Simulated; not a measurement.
## I(V) of Li(100) / 5.25 Å vacuum / Li(100)

How far does the current of Li(100) / 5.25 Å vacuum / Li(100) stay linear?

Main program and level: unnamed code; plane-wave DFT, PBE, PAW files; density and current solved under bias between two reservoirs (Landauer), atoms on ideal sites.

### 1. The structure

The cell holds 28 atoms: 28 Li. Cell: a = 3.510 Å, b = 3.510 Å, c = 64.880 Å, α = 90.0°, β = 90.0°, γ = 90.0°. It derives from Li. Regions: left lead, 14 atoms (14 Li); right lead, 14 atoms (14 Li). Vacuum lies along c.

### 2. Current against voltage

The density is solved on a 6×6 mesh with one point along the slab's normal, since vacuum closes the cell; the transmission takes a finer 12×12 mesh, because tunnelling weighs small parts of the zone. The current is taken at 300 K, and the energy step of 0.036 eV resolves that Fermi function; the density is filled with the wider smearing of 0.1 eV, which the coarser mesh needs. The outer part of each lead acts as a reservoir.

a

Contents of input.yaml:

```yaml
crystal:
  lattice:
    - [3.51, 0.0, 0.0]
    - [0.0, 3.51, 0.0]
    - [0.0, 0.0, 64.88]
  atoms:
    - { symbol: Li, position: [0.0, 0.0, 0.107891492] }
    - { symbol: Li, position: [0.5, 0.5, 0.1349414303] }
    - { symbol: Li, position: [0.0, 0.0, 0.1619913687] }
    - { symbol: Li, position: [0.5, 0.5, 0.189041307] }
    - { symbol: Li, position: [0.0, 0.0, 0.2160912454] }
    - { symbol: Li, position: [0.5, 0.5, 0.2431411837] }
    - { symbol: Li, position: [0.0, 0.0, 0.2701911221] }
    - { symbol: Li, position: [0.5, 0.5, 0.2972410604] }
    - { symbol: Li, position: [0.0, 0.0, 0.3242909988] }
    - { symbol: Li, position: [0.5, 0.5, 0.3513409371] }
    - { symbol: Li, position: [0.0, 0.0, 0.3783908755] }
    - { symbol: Li, position: [0.5, 0.5, 0.4054408138] }
    - { symbol: Li, position: [0.0, 0.0, 0.4324907522] }
    - { symbol: Li, position: [0.5, 0.5, 0.4595406905] }
    - { symbol: Li, position: [0.5, 0.5, 0.5404593095] }
    - { symbol: Li, position: [0.0, 0.0, 0.5675092478] }
    - { symbol: Li, position: [0.5, 0.5, 0.5945591862] }
    - { symbol: Li, position: [0.0, 0.0, 0.6216091245] }
    - { symbol: Li, position: [0.5, 0.5, 0.6486590629] }
    - { symbol: Li, position: [0.0, 0.0, 0.6757090012] }
    - { symbol: Li, position: [0.5, 0.5, 0.7027589396] }
    - { symbol: Li, position: [0.0, 0.0, 0.7298088779] }
    - { symbol: Li, position: [0.5, 0.5, 0.7568588163] }
    - { symbol: Li, position: [0.0, 0.0, 0.7839087546] }
    - { symbol: Li, position: [0.5, 0.5, 0.810958693] }
    - { symbol: Li, position: [0.0, 0.0, 0.8380086313] }
    - { symbol: Li, position: [0.5, 0.5, 0.8650585697] }
    - { symbol: Li, position: [0.0, 0.0, 0.892108508] }
kpoints:
  mp_grid: { grid: [6, 6, 1] }
hamiltonian:
  xc: pbe
scf:
  occupations: { method: fermi_dirac, width: 0.1 }
  max_iter: 80
output:
  current_voltage:
    leads: [[6, 8], [20, 22]]
    bias: [0.3, 0.6, 1.0, 1.5, 2.0, 2.5, 3.0]
    kmesh: [12, 12]
    de: 0.036
    electrode_ends: [13, 14]
  write_potential: true
  write_density: true
  volumetric_format: npy
  elf: true
```

On the command line:

```console
dft run input.yaml --threads 8 --pin off --max-ram 14336MiB --backend cpu --events-out ev --progress --plain --runs-dir out
```

Numbers of over 12 decimals in the logs are rounded to 6 here.

What it wrote:

```text
Engine: dft, aarch64-unknown-linux-gnu
Pseudopotentials: kind: paw
Pseudopotential: Li, paw, valence charge 3, recommended cutoff 420 eV (normal), Li.paw
Functional definition: PBE
  parameter kappa = 0.804
  parameter beta = 0.066725
  exchange = pbe_x(kappa = kappa, mu = beta*pi^2/3)
  correlation = pbe_c(beta = beta)
Crystal: 28 atoms, lattice volume = 799.328 Å³
Basis set: ecut = 420 eV, 15573 PW (Γ)
Bands: 70, of which v1, the nominal top of the filled ones, is band 42 counted from 1 (41 counted from 0)
Symmetry: 16 space group operations
Space group: P4/mmm (ITA 123), of the structure as read, at distance tolerance 9.3e-5 Å
k-points: 10 of 36
Non-local potential: Li, projectors of the file, l = 0: 3, l = 1: 2, l = 2: 1
PAW form: soft (Blöchl's): semilocal exchange-correlation on the pseudo side does not see the compensation charge
PAW one-centre angular grid: Li, 110 points (default); XC on 64 Gauss nodes
Initial density: superposition of atomic densities (neutral atoms: chi_scale 0, normalization atom), corrected by the library's trained network
Initial wavefunctions: pseudopotential atomic-orbital guess
Functional: x = pbe(κ = 0.804, μ = 0.219515), c = pbe(β = 0.066725)
SCF iter   1: F=—  HF=-5730.086431 eV  |F-HF|=—  |Δ(HF+E_count)|=         —  Δρ=6.91e-4  dr2=1.21e-1  ethr=1.77e-3  ⟨swp⟩=13.7  Hψ=4874  notcnv=0  defer=44
preconditioner: auto → LDOS  [metal: Δε(μ)=0.066 eV  Ē_g=3.618 eV  σ=0.100 eV  W_gap=0.16  n_scr=82 (ndim 8)  ℏωp=6.9 eV  f_vac=0.178  D(μ)=14.09/eV (n_scr^D=36)  β→1.0]
SCF iter   2: F=—  HF=-5730.088876 eV  |F-HF|=—  |Δ(HF+E_count)|=   2.44e-3  Δρ=3.92e-4  dr2=2.15e-2  ethr=1.44e-4  ⟨swp⟩=1.9  Hψ=845  notcnv=0  defer=45
SCF iter   3: F=—  HF=-5730.088811 eV  |F-HF|=—  |Δ(HF+E_count)|=   6.43e-5  Δρ=1.35e-4  dr2=1.23e-3  ethr=2.56e-5  ⟨swp⟩=1.4  Hψ=650  notcnv=0  defer=45
SCF iter   4: F=—  HF=-5730.089004 eV  |F-HF|=—  |Δ(HF+E_count)|=   1.93e-4  Δρ=4.04e-5  dr2=2.01e-4  ethr=1.47e-6  ⟨swp⟩=1.9  Hψ=709  notcnv=0  defer=45
SCF iter   5: F=—  HF=-5730.089010 eV  |F-HF|=—  |Δ(HF+E_count)|=   5.65e-6  Δρ=1.28e-5  dr2=1.19e-5  ethr=2.39e-7  ⟨swp⟩=1.2  Hψ=646  notcnv=0  defer=45
SCF iter   6: F=—  HF=-5730.089024 eV  |F-HF|=—  |Δ(HF+E_count)|=   1.38e-5  Δρ=2.49e-6  dr2=2.02e-7  ethr=1.42e-8  ⟨swp⟩=2.0  Hψ=816  notcnv=0  defer=45
SCF iter   7: F=-5730.089024 eV  HF=-5730.089024 eV  |F-HF|=2.07e-9  |Δ(HF+E_count)|=   5.29e-8  Δρ=5.23e-7  dr2=4.56e-9  ethr=1.19e-10  ⟨swp⟩=22.3  Hψ=3183  notcnv=0
SCF 1 converged in 7 iterations: F = -5730.089024 eV  dr2 = 4.56e-9
  greatest PAW one-centre occupation: 1.000 electrons in one spin orbital (limit 2), on the Li atom at site 14 (counted from 0), in its partial waves of l = 0
bias +0 V, iteration  1: dr2 1.09e-3 eV, mean Fermi level -0.0644 eV
bias +0 V, iteration  2: dr2 1.40e-5 eV, mean Fermi level -0.0631 eV
bias +0 V, iteration  3: dr2 1.56e-6 eV, mean Fermi level -0.0628 eV
bias +0 V, iteration  4: dr2 9.37e-8 eV, mean Fermi level -0.0627 eV
bias +0.3 V, iteration  1: dr2 5.21e1 eV, mean Fermi level -0.0622 eV
bias +0.3 V, iteration  2: dr2 2.19e-2 eV, mean Fermi level -0.0654 eV
bias +0.3 V, iteration  3: dr2 2.07e-3 eV, mean Fermi level -0.0630 eV
bias +0.3 V, iteration  4: dr2 1.20e-5 eV, mean Fermi level -0.0632 eV
bias +0.3 V, iteration  5: dr2 8.61e-7 eV, mean Fermi level -0.0631 eV
bias +0.3 V, iteration  6: dr2 1.55e-7 eV, mean Fermi level -0.0631 eV
bias +0.3 V, iteration  7: dr2 7.95e-9 eV, mean Fermi level -0.0631 eV
bias +0.6 V, iteration  1: dr2 4.75e-4 eV, mean Fermi level -0.0634 eV
bias +0.6 V, iteration  2: dr2 3.01e-6 eV, mean Fermi level -0.0633 eV
bias +0.6 V, iteration  3: dr2 7.52e-7 eV, mean Fermi level -0.0633 eV
bias +0.6 V, iteration  4: dr2 1.17e-8 eV, mean Fermi level -0.0633 eV
bias +1 V, iteration  1: dr2 1.74e-3 eV, mean Fermi level -0.0646 eV
bias +1 V, iteration  2: dr2 4.98e-5 eV, mean Fermi level -0.0649 eV
bias +1 V, iteration  3: dr2 3.25e-6 eV, mean Fermi level -0.0649 eV
bias +1 V, iteration  4: dr2 4.60e-7 eV, mean Fermi level -0.0649 eV
bias +1 V, iteration  5: dr2 1.58e-8 eV, mean Fermi level -0.0649 eV
bias +1.5 V, iteration  1: dr2 3.62e-2 eV, mean Fermi level -0.0693 eV
bias +1.5 V, iteration  2: dr2 3.49e-4 eV, mean Fermi level -0.0694 eV
bias +1.5 V, iteration  3: dr2 1.29e-4 eV, mean Fermi level -0.0696 eV
bias +1.5 V, iteration  4: dr2 2.69e-6 eV, mean Fermi level -0.0696 eV
bias +1.5 V, iteration  5: dr2 4.79e-7 eV, mean Fermi level -0.0696 eV
bias +1.5 V, iteration  6: dr2 3.26e-8 eV, mean Fermi level -0.0696 eV
bias +2 V, iteration  1: dr2 3.14e-1 eV, mean Fermi level -0.0703 eV
bias +2 V, iteration  2: dr2 8.27e-3 eV, mean Fermi level -0.0714 eV
bias +2 V, iteration  3: dr2 1.09e-3 eV, mean Fermi level -0.0716 eV
bias +2 V, iteration  4: dr2 7.41e-6 eV, mean Fermi level -0.0716 eV
bias +2 V, iteration  5: dr2 4.33e-6 eV, mean Fermi level -0.0717 eV
bias +2 V, iteration  6: dr2 2.41e-6 eV, mean Fermi level -0.0717 eV
bias +2 V, iteration  7: dr2 1.36e-7 eV, mean Fermi level -0.0718 eV
bias +2 V, iteration  8: dr2 2.71e-8 eV, mean Fermi level -0.0718 eV
bias +2.5 V, iteration  1: dr2 2.34e-1 eV, mean Fermi level -0.0734 eV
bias +2.5 V, iteration  2: dr2 5.43e-2 eV, mean Fermi level -0.0772 eV
bias +2.5 V, iteration  3: dr2 2.23e-2 eV, mean Fermi level -0.0781 eV
bias +2.5 V, iteration  4: dr2 1.92e-3 eV, mean Fermi level -0.0784 eV
bias +2.5 V, iteration  5: dr2 3.08e-4 eV, mean Fermi level -0.0787 eV
bias +2.5 V, iteration  6: dr2 5.34e-5 eV, mean Fermi level -0.0788 eV
bias +2.5 V, iteration  7: dr2 3.45e-6 eV, mean Fermi level -0.0789 eV
bias +2.5 V, iteration  8: dr2 1.02e-6 eV, mean Fermi level -0.0789 eV
bias +2.5 V, iteration  9: dr2 1.43e-8 eV, mean Fermi level -0.0789 eV
bias +3 V, iteration  1: dr2 1.14e0 eV, mean Fermi level -0.0969 eV
bias +3 V, iteration  2: dr2 8.86e-1 eV, mean Fermi level -0.0974 eV
bias +3 V, iteration  3: dr2 1.26e-2 eV, mean Fermi level -0.0997 eV
bias +3 V, iteration  4: dr2 9.16e-3 eV, mean Fermi level -0.1011 eV
bias +3 V, iteration  5: dr2 4.45e-3 eV, mean Fermi level -0.1002 eV
bias +3 V, iteration  6: dr2 1.67e-4 eV, mean Fermi level -0.1011 eV
bias +3 V, iteration  7: dr2 6.04e-6 eV, mean Fermi level -0.1012 eV
bias +3 V, iteration  8: dr2 3.25e-6 eV, mean Fermi level -0.1013 eV
bias +3 V, iteration  9: dr2 2.35e-7 eV, mean Fermi level -0.1012 eV
bias +3 V, iteration 10: dr2 1.53e-8 eV, mean Fermi level -0.1012 eV
transmission: 86 of 840 steps passed
transmission: 176 of 840 steps passed
[...]
transmission: 840 of 840 steps passed
WARN: The output density's exchange-correlation potential varies sharply where the density is thin. Do not read a vacuum level from v_tot or v_xc, or from such a field of the output density. On a cell that repeats whose density bears no net charge and no dipole along the vacuum's axis use v_es (v_loc + v_h of the components); under efield.dipole_correction with no amplitude use v_es + v_field, which holds any externa [...]
SCF converged after 7 iterations
Free energy (F): -5730.089024 eV
Harris-Foulkes:  -5730.089024 eV  (|F-HF|=2.07e-9)
Internal energy: -5729.628843 eV  (E = F + TS)
E sigma→0 (E₀):  -5729.858933 eV
Entropy (-TS):   -0.460181 eV (-16.435 meV/atom)
Fermi energy:    -0.063314 eV
--- Per-component energies (eV) ---
  E_band       = -2655.804063
  E_kinetic    = 584.935320
  E_local      = -19712.100654  (includes V_loc(G=0)·N_el)
  E_nonlocal   = -931.857610
  E_hartree    = 9056.623801
  E_xc         = -276.910493
  E_vxc        = -356.297785  (∫ρ·V_xc dr)
  E_paw        = -587.974371  (= ΣΔE_a)
  E_vpaw       = -353.730263  (= ΣTr[D̂ρ^β])
  E_aug_tail   = 0.000347  (compensation charges beyond the density's cutoff)
  E_ewald      = 6137.654815
  E_smearing   = -0.460181  (= −TS)
  E_closure    = -0.000000  (closes the sum)
  Σ components = -5730.089024   (vs F -5730.089024, Δ=0.00e0)
--- Band table (eV; the first three rows and the last of 10) ---
  k-point 0: bands = [... 38 lower, -2.0848, -2.0465, -1.5745, -1.5064, -1.0274, -0.9082, -0.4492, -0.2603, ... 24 higher]
  k-point 1: bands = [... 38 lower, -1.8301, -1.7945, -1.3214, -1.2584, -0.7760, -0.6661, -0.2017, -0.0268, ... 24 higher]
  k-point 2: bands = [... 38 lower, -1.0863, -1.0585, -0.6052, -0.5588, -0.1080, -0.0331, 0.3674, 0.4710, ... 24 higher]
  k-point 9: bands = [... 38 lower, 0.6839, 0.6839, 1.0429, 1.0429, 1.0486, 1.0486, 1.5043, 1.5043, ... 24 higher]
--- Current–voltage curve ---
  leads      : [6, 8] from 7.00 to 29.81 and [20, 22] from 35.07 to 57.88 Å, reservoirs outside 21.52 and 43.36
  electrodes : end at 29.81 and 35.07 Å
  density    : 138 bands, filled at a thermal energy of 1.000e-1 eV; current at 300 K
  bias (V)   current (A)   every other point   every other energy   edges, levels   drop (V)   electrons moved   misfit (meV)   iterations
        +0      0.0000e0            0.0000e0             0.0000e0        0.0000e0     +0.000            0.00e0           20.9   4
      +0.3     4.5448e-6           4.5455e-6            4.5445e-6      1.1919e-10     +0.272           6.54e-3           21.2   7
      +0.6     9.1291e-6           8.9996e-6            9.1314e-6      2.5689e-10     +0.543           1.30e-2           21.6   4
        +1     1.4802e-5           1.4935e-5            1.4795e-5      9.8455e-10     +0.901           2.15e-2           21.0   5
      +1.5     2.0786e-5           2.1382e-5            2.0778e-5      6.9839e-10     +1.347           3.18e-2           44.1   6
        +2     2.4888e-5           2.3770e-5            2.4882e-5       1.1714e-9     +1.837           4.42e-2           43.7   8
      +2.5     2.4915e-5           2.4682e-5            2.4915e-5       1.0254e-9     +2.337           5.40e-2           35.3   9
        +3     2.2120e-5           2.3482e-5            2.2113e-5      8.0871e-11     +2.834           5.21e-2           35.2   10
  At 0 V the conductance is 1.5093e-5 S, 1.2251e14 S/m².
```

The job ended after 12 min (8 threads of Arm Neoverse V1, shared host; peak memory 5.3 GiB).

This step gave:

```yaml
free_energy: -5730.0890 eV
energy_at_zero_smearing: -5729.8589 eV
fermi_energy: -0.06331 eV
conductance_at_0_v: 1.23e14 S/m²
conductance_at_0_v_per_cell: 0.1948 G₀
current_at_0p3_v: 4.54e-6 A
voltage_drop_at_0p3_v: 0.2716 V
current_at_0p6_v: 9.13e-6 A
voltage_drop_at_0p6_v: 0.5433 V
current_at_1_v: 1.48e-5 A
voltage_drop_at_1_v: 0.9011 V
current_at_1p5_v: 2.08e-5 A
voltage_drop_at_1p5_v: 1.347 V
current_at_2_v: 2.49e-5 A
voltage_drop_at_2_v: 1.837 V
current_at_2p5_v: 2.49e-5 A
```

Cell area 12.320 Å². The current through one cell, I by bias:

```csv
bias (V),"current through one cell, I (μA)"
0.00,0
0.30,4.54
0.60,9.13
1.00,14.8
1.50,20.8
2.00,24.9
2.50,24.9
3.00,22.1
```

Curves for up to five of the biases; the window between the two Fermi levels is ±V/2. Transmission per spin, zone mean against energy, zero at the mean Fermi level; read off at these points:

```csv
energy (eV),0 V,0.6 V,1.5 V,2 V,3 V
-1.6,-,-,-,-,0.00442
-1.4,-,-,-,-,0.00819
-1.2,-,-,-,0.0285,0.0142
-1.0,-,-,0.0445,0.0420,0.0221
-0.8,-,-,0.0623,0.0591,0.0337
-0.6,-,-,0.0836,0.0813,0.0486
-0.4,-,0.119,0.113,0.107,0.0671
-0.2,0.151,0.157,0.145,0.134,0.0836
0.0,0.192,0.197,0.178,0.171,0.103
0.2,0.245,0.247,0.208,0.215,0.127
0.4,-,0.272,0.277,0.222,0.154
0.6,-,-,0.259,0.211,0.174
0.8,-,-,0.263,0.261,0.160
1.0,-,-,0.288,0.262,0.140
1.2,-,-,-,0.210,0.149
1.4,-,-,-,-,0.153
1.6,-,-,-,-,0.188
```

Table of open channels of the leads at 0 V, zone mean by energy, zero at the Fermi level:

```csv
energy (eV),channels left,channels right
-0.288,1.03,1.03
-0.252,1.03,1.03
-0.216,1.03,1.03
-0.180,1.12,1.12
-0.144,1.12,1.12
-0.108,1.17,1.17
-0.072,1.17,1.17
-0.036,1.17,1.17
0.000,1.23,1.23
0.036,1.23,1.23
0.072,1.17,1.17
0.108,1.23,1.23
0.144,1.26,1.26
0.180,1.28,1.28
0.216,1.23,1.23
0.252,1.34,1.34
0.288,1.34,1.34
```

Hartree potential energy less that at 0 V, planar mean against z:

```csv
z (Å),0.3 V (eV),0.6 V (eV),1 V (eV),1.5 V (eV),2 V (eV),2.5 V (eV),3 V (eV)
0.0,1.4e-4,2.1e-5,0.00276,0.00595,0.0131,0.0185,0.00945
2.5,0.0735,0.147,0.249,0.375,0.506,0.635,0.752
5.0,0.140,0.279,0.468,0.702,0.939,1.17,1.39
7.5,0.150,0.299,0.497,0.742,0.990,1.23,1.46
10.0,0.148,0.296,0.493,0.737,0.985,1.23,1.46
12.5,0.146,0.291,0.485,0.727,0.974,1.22,1.45
15.0,0.139,0.278,0.464,0.697,0.938,1.18,1.41
17.5,0.138,0.275,0.457,0.686,0.925,1.16,1.39
20.0,0.135,0.271,0.451,0.677,0.916,1.15,1.37
22.5,0.135,0.270,0.449,0.671,0.911,1.14,1.36
25.0,0.138,0.275,0.457,0.683,0.920,1.15,1.38
27.5,0.136,0.273,0.451,0.674,0.914,1.16,1.38
30.0,0.144,0.286,0.476,0.717,0.978,1.22,1.42
32.5,-0.00552,-0.0106,-0.0181,-0.0300,-0.0145,0.148,0.515
35.0,-0.141,-0.278,-0.470,-0.691,-0.941,-1.20,-1.38
37.5,-0.137,-0.272,-0.444,-0.628,-0.866,-1.14,-1.41
40.0,-0.140,-0.278,-0.467,-0.709,-0.955,-1.21,-1.44
42.5,-0.135,-0.271,-0.453,-0.679,-0.929,-1.19,-1.47
45.0,-0.135,-0.270,-0.444,-0.665,-0.914,-1.18,-1.45
47.5,-0.139,-0.277,-0.463,-0.706,-0.955,-1.21,-1.48
50.0,-0.141,-0.284,-0.478,-0.725,-0.974,-1.23,-1.51
52.5,-0.146,-0.293,-0.490,-0.740,-0.990,-1.25,-1.52
55.0,-0.149,-0.298,-0.499,-0.752,-1.00,-1.26,-1.53
57.5,-0.150,-0.301,-0.504,-0.759,-1.01,-1.27,-1.54
60.0,-0.136,-0.273,-0.455,-0.686,-0.913,-1.15,-1.40
62.5,-0.0693,-0.139,-0.230,-0.345,-0.456,-0.570,-0.700
```

Valence density in the ca plane at fractional y = 0.000, with atoms of Li within 0.2 Å of it. It is the smooth field of the valence electrons, not physical close to the nuclei.

Values in e/Å³, 5 rows by 16 columns, each cell a mean:
```
1.5 0.2 0.0 0.2 1.4 0.0 0.0 1.4 0.3 0.1 0.2 1.5 0.0 0.0 0.0 0.0
0.1 0.0 0.1 0.1 0.1 0.0 0.0 0.1 0.0 0.1 0.1 0.0 0.0 0.0 0.0 0.0
0.1 0.1 0.0 0.1 0.1 0.0 0.0 0.1 0.0 0.1 0.1 0.0 0.0 0.0 0.0 0.0
0.1 0.1 0.1 0.1 0.1 0.0 0.0 0.1 0.1 0.1 0.1 0.1 0.0 0.0 0.0 0.0
2.8 0.4 0.0 0.5 2.8 0.1 0.0 2.7 0.5 0.1 0.4 2.9 0.0 0.0 0.0 0.0
```
Columns run along c (16.0 Å, from fractional 0.72 to 0.97 of the cell), rows up along a (3.5 Å). Atoms in or near the plane, at fractional coordinates: Li at (0.73, 0.00), Li at (0.78, 0.00), Li at (0.84, 0.00), Li at (0.89, 0.00).

ELF in the ca plane at fractional y = 0.000, with atoms of Li within 0.2 Å of it. It is the smooth field of the valence electrons, not physical close to the nuclei.

Ten even steps from '0' (0.01 × 1e-1) to '9' (9.87 × 1e-1), each cell a mean:
```
28820465304971156510795025650289400110000000
00002566410100356530010146663001001211000000
31135666642123566654212456666421234321000000
65566666666566666666656666667777665421000000
66666666666666666666666666667777765421000000
54456666654445666665444566667654554321000000
10013566530001466642000256664100012211000000
04401466301530256520351035651045100110000000
49940365206992146511897025640399600110000000
```
Columns run along c (16.0 Å, from fractional 0.72 to 0.97 of the cell), rows up along a (3.5 Å). Atoms in or near the plane, at fractional coordinates: Li at (0.73, 0.00), Li at (0.78, 0.00), Li at (0.84, 0.00), Li at (0.89, 0.00).

Electrostatic potential energy in the ca plane at fractional y = 0.000, with atoms of Li within 0.2 Å of it. With pseudopotentials it is smooth inside the atoms' cores, unlike the true potential.

Ten even steps from '0' (-28 eV) to '9' (3 eV), each cell a mean:
```
40048999972016899986102799998400378999999999
76578999987568999998657899999755789999999999
98899999999899999999989999999988899999999999
99999999999999999999999999999999999999999999
99999999999999999999999999999999999999999999
99999999999999999999999999999999999999999999
88889999998888999998878999999887889999999999
62268999985237999997324899998622589999999999
30038999971005899985001699998300278999999999
```
Columns run along c (16.0 Å, from fractional 0.72 to 0.97 of the cell; values clipped at the 3rd and 97th percentile), rows up along a (3.5 Å). Atoms in or near the plane, at fractional coordinates: Li at (0.73, 0.00), Li at (0.78, 0.00), Li at (0.84, 0.00), Li at (0.89, 0.00).

The biased cycles converged, and the potential of a lead differs from one period to the next by at most 44 meV, within some hundredths of an eV as wanted.

By hand: at 3 V the transmission averages 0.0956 per spin between −V/2 and V/2, so I ≈ G0 T V = 7.748×10⁻⁵ S × 0.0956 × 3 V = 2.2e-5 A, against 2.2e-5 A from the program's sum.

### 3. Slope of the curve

o

This step: plane-wave DFT, PBE, PAW files; density and current solved under bias between two reservoirs (Landauer), differences of the sweep.

Table of dI/dV by differences by bias:

```csv
bias (V),dI/dV by differences (G0 a cell)
0.15,0.196
0.45,0.197
0.80,0.183
1.25,0.154
1.75,0.106
2.25,6.9e-4
2.75,-0.0722
```

[end of part 1 of 2]

[Logs are printed without paths, hosts, clocks, repeated set-up lines and the standing remarks that a program may print on its own settings, such as how far it seeks lower states.]

[Hosts, paths, dates, database ids (printed as entryN), source tags and the programs' standing remarks are cut or masked in the printed files.]
